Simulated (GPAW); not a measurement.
Records of electronic-structure calculations. Some values are withheld and marked by numbers in brackets.

```json
{"subject": "1T-CrSTe monolayer in an electric field", "lattice_ang": [[3.4667, -0.0, 0.0], [-1.7334, 3.0023, 0.0], [0.0, 0.0, 21.0915]], "atoms": [["Te", 0.6667, 0.3333, 0.4267], ["Cr", 0.0, 1.0, 0.5181], ["S", 0.3333, 0.6667, 0.5733]], "method": "GPAW, PAW setups; slab in vacuum (and 2 further levels or steps)", "program": "GPAW 26.7.0", "settings_of_one_run": "mode pw, cutoff 400 eV, PBE, k mesh (9, 9), fermi-dirac smearing, smearing width 0.05 eV, nbands 160, dipole on, probe 6.8 Å, vac 9 Å, collinear spin, starting moments 0 3 0 μB", "cost": "9 runs, 8.9 min in all on 1 thread of AMD EPYC 9B45 (Zen 5), shared host (the runs of this entry)", "notes": "The relaxation of atoms and cell ran in a fully periodic cell without the dipole layer, so the atoms of this polar layer felt a small spurious field. One magnetic start was tried; another order may lie lower. The layer’s cell and atoms come from the relaxation; spin-orbit coupling and temperature are left out.", "results": {"work_function_upper_and_lower_face": "5.650 and 4.781 eV", "dipole_along_the_normal": "-0.0502 e Å", "induced_dipole_per_field": "[1]", "out_of_plane_polarisability_per_area_alpha_eps_0_a": "5.45 Å"}}
```

Fill in the bracketed values.

[1] induced dipole per field (1T-CrSTe monolayer): 0.314 e Å per V/Å. The field induces 0.314 e Å per V/Å, a polarisable thickness α/(ε0 A) of 5.45 Å beside 3.09 Å between the outermost nuclei. A perfect conductor would give the distance between its two image planes; a dielectric of thickness t gives t(1 - 1/ε).

[Logs are printed without paths, hosts, clocks, repeated set-up lines and the standing remarks that a program may print on its own settings, such as how far it seeks lower states.]

[Hosts, paths, dates, database ids (printed as entryN), source tags and the programs' standing remarks are cut or masked in the printed files.]
